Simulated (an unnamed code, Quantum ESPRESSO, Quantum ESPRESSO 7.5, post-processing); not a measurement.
## Li(110), 5 layers, one monolayer of Mg on longbridge sites: vacuum level and surface dipole

Aim: the work function of each face of Li(110), 5 layers, one monolayer of Mg on longbridge sites, and how it moves with functional, pseudopotentials and boundary condition.

Method: plane-wave DFT, PBE, GBRV ultrasoft pseudopotentials (geometry and cross-check by the unnamed code with PAW datasets; geometry under PBE), in Quantum ESPRESSO 7.5.

**1. Starting point**

The cell holds 6 atoms: 5 Li and 1 Mg. Its edges and angles: a = 3.022 Å, b = 3.022 Å, c = 28.871 Å, α = 90.0°, β = 90.0°, γ = 70.5°. It derives from Li. Vacuum lies along c.

**2. Relaxation with the unnamed code**

The geometry comes first, from a plane-wave PAW code, so that the later runs on this slab share one structure.

input.yaml

```yaml
crystal:
  lattice:
    - [2.4678026663, -1.745, 0.0]
    - [2.4678026663, 1.745, 0.0]
    - [0.0, 0.0, 28.8712106654]
  atoms:
    - { symbol: Li, position: [0.0, 0.0, 0.2874836146] }
    - { symbol: Li, position: [0.5, 0.5, 0.3729598593] }
    - { symbol: Li, position: [0.0, 0.0, 0.4584361039] }
    - { symbol: Li, position: [0.5, 0.5, 0.5439123486] }
    - { symbol: Li, position: [0.0, 0.0, 0.6293885932] }
    - { symbol: Mg, position: [0.5, 0.5, 0.7002969989] }
kpoints:
  mp_grid: { grid: [8, 8, 1] }
hamiltonian:
  xc: pbe
scf:
  occupations: { method: fermi_dirac, width: 0.1 }
  convergence: { dr2_threshold: 1.0e-08 }
efield:
  axis: 3
  dipole_correction: true
  ramp_position: 0.97
  ramp_width: 0.04
relax:
  f_tol: 0.01
  constraints: [{ sites: [0, 1, 2] }]
output:
  write_potential: true
  write_density: true
  volumetric_format: npy
```

On the command line:

```console
$ dft run input.yaml --threads 2 --pin off --max-ram 4096MiB --backend cpu --events-out ev --progress --plain --runs-dir out
```

Then come: self-consistent run; electrostatic potential; planar and running averages; valence density; projections on atomic orbitals; SCF with pw.x: open boundaries by the effective screening medium; ground state: vdW-DF-cx, GBRV ultrasoft; SCF with pw.x: LDA, GBRV ultrasoft; SCF with pw.x: PBEsol, GBRV ultrasoft; all levels side by side; ground state, with diagonalization = cg and conv_thr = 1e-10; self-consistent run, with tot_charge = 0.05; by hand. Settings of the main run: tefield on, dipfield on, cutoff 40 Ry, smearing, Marzari-Vanderbilt smearing, smearing width 0.02 Ry, edir 3, emaxpos 0.97, eopreg 0.04, eamp 0 Hartree a.u., SCF threshold 1.00e-7 Ry, gbrv-pbe-1.5 potentials, 8×8×1 k-mesh.

Before running: what should come out for the work function of the covered face, PBE, GBRV; work function of the bare face, PBE, GBRV; and covered face by the unnamed code?

At the first level (PBE, GBRV ultrasoft) the work function comes to 3.78 eV on the upper face and 3.28 eV on the lower. The Mg layer ends 2.40 Å above the top metal plane and raises the work function by 0.51 eV against the bare face. This is the step −180.95 p/A = +0.51 eV of the slab's dipole p = -0.02407 e Å, which the dipole correction builds in. The bare face is held at bulk positions, so it is no relaxed clean surface.

| Quantity | Value |
| --- | --- |
| work function of the covered face, PBE, GBRV | 3.78 eV |
| work function of the bare face, PBE, GBRV | 3.28 eV |
| dipole along the normal | -0.0241 e·Å |
| covered face by the unnamed code | 3.78 eV |

Over the levels tried the upper face spans 3.78 eV (unnamed-code PBE PAW, sawtooth) to 3.91 eV (QE LDA GBRV ultrasoft, ESM bc1). Quantum ESPRESSO and the unnamed code give 3.78 and 3.78 eV for the upper face, which agree. The unnamed code ran with Fermi-Dirac smearing of 0.1 eV against cold smearing of 0.02 Ry, which alone can move a level by some tens of meV. With 8×8 points and so few layers the values hold to some 0.05 to 0.1 eV. The slab is cut at a tabulated measured bulk lattice constant, given to two decimals, at low temperature. A full 1×1 monolayer may not be the stable structure at this coverage.

Measured cost (Li5Mg, 6 atoms), on shared hosts:

| program | run | level | k-mesh | cutoff | hardware | runs | wall time |
| --- | --- | --- | --- | --- | --- | --- | --- |
| unnamed code | relaxation of atoms | PBE | 8×8×1 | 420 eV | 2 threads of Arm Neoverse V2 | 1 | 20 s |

Each time is that of one step.

[Logs are printed without paths, hosts, clocks, repeated set-up lines and the standing remarks that a program may print on its own settings, such as how far it seeks lower states.]

[Hosts, paths, dates, database ids (printed as entryN), source tags and the programs' standing remarks are cut or masked in the printed files.]

[Maps of the electrostatic potential energy from the unnamed code leave out the sawtooth potential of an applied field or a dipole correction, so their vacuum need not be flat; planar profiles and work functions include it.]
